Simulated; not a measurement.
# N on W(100): change of the work function

Aim: the work function of W(100) at several coverages of N (hollow site), and the dipole that each adsorbate carries.

Main program and level: unnamed code; plane-wave DFT, PBE, built-in PAW, in the first sound run; inputs show where later runs differ.

Report form: the programs' logs are mostly left out.

## 1. Starting point

The cell holds 5 atoms: 5 W. Its edges and angles: a = 3.160 Å, b = 3.160 Å, c = 24.320 Å, α = 90.0°, β = 90.0°, γ = 90.0°. Vacuum lies along c.

## 2. The clean slab

The bare slab comes first, as the zero from which every change is counted. The two lowest layers are held at bulk places and the upper ones relax. The dipole correction removes the false field that a one-sided slab makes across the periodic vacuum, so each face gets a flat vacuum level of its own.

File input.yaml:

```yaml
crystal:
  lattice:
    - [3.16, 0.0, 0.0]
    - [0.0, 3.16, 0.0]
    - [0.0, 0.0, 24.32]
  atoms:
    - { symbol: W, position: [0.0, 0.0, 0.3700657895] }
    - { symbol: W, position: [0.5, 0.5, 0.4350328947] }
    - { symbol: W, position: [0.0, 0.0, 0.5] }
    - { symbol: W, position: [0.5, 0.5, 0.5649671053] }
    - { symbol: W, position: [0.0, 0.0, 0.6299342105] }
kpoints:
  mp_grid: { grid: [10, 10, 1] }
hamiltonian:
  xc: pbe
scf:
  occupations: { method: fermi_dirac, width: 0.1 }
  convergence: { dr2_threshold: 1.0e-08 }
efield:
  axis: 3
  dipole_correction: true
  ramp_position: 0.97
  ramp_width: 0.06
relax:
  f_tol: 0.02
  max_steps: 60
  constraints: [{ sites: [0, 1] }]
output:
  write_potential: true
  write_density: true
  volumetric_format: npy
```

Run with:

```
$ dft run input.yaml --threads 4 --pin off --max-ram 12288MiB --backend cpu --events-out ev --progress --plain --runs-dir out
```

Elapsed: 27 s, on 4 threads of Arm Neoverse V1, shared host; peak memory 0.62 GiB.

Relaxation path:

```
step  energy less that of the first step (eV)  largest force component (eV/Å)
   1                                   0.0000                          1.6387
   2                                   0.2072                          2.8808
   3                                  -0.1200                          0.1109
   4                                  -0.1207                          0.0114
```

Relaxation step 2 was tried and not accepted.

Forces are held to the 8 operations that the run works with; a distortion that breaks them can't arise in this run.

The atoms that moved most (Å):

```
atom     dx     dy      dz  length
  W5  0.000  0.000  -0.094   0.094
  W4  0.000  0.000   0.060   0.060
```

The relaxed structure:

```xyz
5
Lattice="3.1600 0.0000 0.0000 0.0000 3.1600 0.0000 0.0000 0.0000 24.3200" Properties=species:S:1:pos:R:3
W     0.0000    0.0000    9.0000
W     1.5800    1.5800   10.5800
W     0.0000    0.0000   12.1569
W     1.5800    1.5800   13.8002
W     0.0000    0.0000   15.2259
```

This step gave:

| Item | Value |
| --- | --- |
| energy at zero smearing | -51918.9410 eV |
| work function, upper face | 4.140 eV |
| work function, lower face | 4.249 eV |
| dipole along the normal | 0.006030 e·Å |
| step between the vacuum levels | -0.1093 eV |

Running mean over 1.58 Å of the planar mean; the ramp of the sawtooth is left out. The electron's electrostatic potential energy less the Fermi level by z:

```
z (Å)  electron's electrostatic potential energy less the Fermi level (eV)
  3.0                                                                 4.25
  3.5                                                                 4.25
  4.0                                                                 4.25
  4.5                                                                 4.25
  5.0                                                                 4.24
  5.5                                                                 4.22
  6.0                                                                 4.16
  6.5                                                                 3.97
  7.0                                                                 3.41
  7.5                                                                 1.69
  8.0                                                                -2.57
  8.5                                                                -7.98
  9.0                                                                -11.3
  9.5                                                                -12.1
 10.0                                                                -12.3
 10.5                                                                -12.5
 11.0                                                                -12.7
 11.5                                                                -12.7
 12.0                                                                -12.6
 12.5                                                                -12.2
 13.0                                                                -12.0
 13.5                                                                -12.4
 14.0                                                                -13.4
 14.5                                                                -13.9
 15.0                                                                -13.0
 15.5                                                                -10.1
 16.0                                                                -5.09
 16.5                                                               0.0723
 17.0                                                                 2.80
 17.5                                                                 3.69
 18.0                                                                 3.99
 18.5                                                                 4.09
 19.0                                                                 4.12
 19.5                                                                 4.13
 20.0                                                                 4.14
 20.5                                                                 4.14
 21.0                                                                 4.14
```

The relaxation took 4 steps and lowered the energy by 0.12 eV; the largest force on the free atoms ends at 0.011 eV/Å.

The work function of the upper face is 4.14 eV.

## 3. Adsorbate added, k-mesh 4×4×1, coverage 0.111 ML

System of this step: W45N (N/W(100)). The cell holds 46 atoms: 45 W and 1 N. Cell: a = 9.480 Å, b = 9.480 Å, c = 24.886 Å, α = 90.0°, β = 90.0°, γ = 90.0°. Vacuum lies along c.

The clean slab as it ended is repeated in the plane and the adsorbate is set on one face; the cell's size fixes the coverage, and the k-mesh shrinks with it to keep the sampling density about even. Adsorbate and upper layers relax, since the dipole depends on the height.

File input.yaml:

```yaml
crystal:
  lattice:
    - [9.48, 0.0, 0.0]
    - [0.0, 9.48, 0.0]
    - [0.0, 0.0, 24.886267364]
  atoms:
    - { symbol: W, position: [0.0, 0.0, 0.3616452346] }
    - { symbol: W, position: [0.1666666667, 0.1666666667, 0.4251340647] }
    - { symbol: W, position: [0.0, 0.0, 0.488499913] }
    - { symbol: W, position: [0.1666666667, 0.1666666667, 0.554531112] }
    - { symbol: W, position: [0.0, 0.0, 0.6118188984] }
    - { symbol: W, position: [0.0, 0.3333333333, 0.3616452346] }
    - { symbol: W, position: [0.1666666667, 0.5, 0.4251340647] }
    - { symbol: W, position: [0.0, 0.3333333333, 0.488499913] }
[... 33 atom lines left out ...]
    - { symbol: W, position: [0.8333333333, 0.8333333333, 0.4251340647] }
    - { symbol: W, position: [0.6666666667, 0.6666666667, 0.488499913] }
    - { symbol: W, position: [0.8333333333, 0.8333333333, 0.554531112] }
    - { symbol: W, position: [0.6666666667, 0.6666666667, 0.6118188984] }
    - { symbol: "N", position: [0.1666666667, 0.1666666667, 0.6383547654] }
kpoints:
  mp_grid: { grid: [4, 4, 1] }
hamiltonian:
  xc: pbe
scf:
  occupations: { method: fermi_dirac, width: 0.1 }
  convergence: { dr2_threshold: 1.0e-08 }
efield:
  axis: 3
  dipole_correction: true
  ramp_position: 0.97
  ramp_width: 0.06
relax:
  f_tol: 0.02
  max_steps: 60
  constraints:
    - { sites: [0, 1, 5, 6, 10, 11, 15, 16, 20, 21, 25, 26, 30, 31, 35, 36, 40, 41] }
output:
  bader: true
  write_potential: true
  write_density: true
  volumetric_format: npy
```

Wall time 44 min (4 threads); peak memory 8.6 GiB; 2.9 h of CPU time.

This run has no spin polarisation although its electron count is odd.

Step by step:

```
step  energy less that of the first step (eV)  largest force component (eV/Å)
   1                                   0.0000                          2.7966
   2                                  -0.5152                          1.1018
   3                                  -0.7059                          0.5405
   4                                  -0.7826                          0.2645
   5                                  -0.8209                          0.2200
   6                                  -0.8742                          0.1715
   7                                  -0.8867                          0.0521
   8                                  -0.8874                          0.0167
```

Forces are held to the 8 operations that the run works with; a distortion that breaks them can't arise in this run.

The atoms that moved most (Å):

```
atom      dx      dy      dz  length
 W35   0.000  -0.245   0.047   0.249
 W15  -0.245   0.000   0.047   0.249
 W40   0.000   0.245   0.047   0.249
 W30   0.245   0.000   0.047   0.249
  W4   0.000   0.000  -0.145   0.145
 W25  -0.096  -0.096   0.048   0.144
 W10   0.096  -0.096   0.048   0.144
 W20  -0.096   0.096   0.048   0.144
```

This step gave:

```yaml
energy_at_zero_smearing: -467657.4262 eV
work_function_upper_face: 4.130 eV
work_function_lower_face: 4.243 eV
dipole_along_the_normal: 0.05640 e·Å
step_between_the_vacuum_levels: -0.1136 eV
```

Running mean over 1.58 Å of the planar mean; the ramp of the sawtooth is left out. Table of electron's electrostatic potential energy less the Fermi level by z:

z (Å), electron's electrostatic potential energy less the Fermi level (eV) and a bar from the least value:
```
        4        4.2 ##############################
        5        4.2 ##############################
        6        4.1 ##############################
        7        3.4 #############################
        8       -2.6 ##################
        9      -11.3 ###
       10      -12.4 #
       11      -12.7 #
       12      -12.6 #
       13      -12.2 #
       14      -13.0 
       15      -13.0 
       16       -6.2 ############
       17        2.6 ###########################
       18        4.0 ##############################
       19        4.1 ##############################
       20        4.1 ##############################
       21        4.1 ##############################
```

The relaxation took 8 steps and lowered the energy by 0.89 eV; the largest force on the free atoms ends at 0.017 eV/Å.

The covered face has 4.13 eV, -0.01 eV against the clean one; the bare back face has moved by -0.01 eV, a measure of how thin the slab is.

(Part 1 of 3 ends here.)

[Logs are printed without paths, hosts, clocks, repeated set-up lines and the standing remarks that a program may print on its own settings, such as how far it seeks lower states.]

[Hosts, paths, dates, database ids (printed as entryN), source tags and the programs' standing remarks are cut or masked in the printed files.]

[Maps of the electrostatic potential energy from the program leave out the sawtooth potential of an applied field or a dipole correction, so their vacuum need not be flat; planar profiles and work functions include it.]
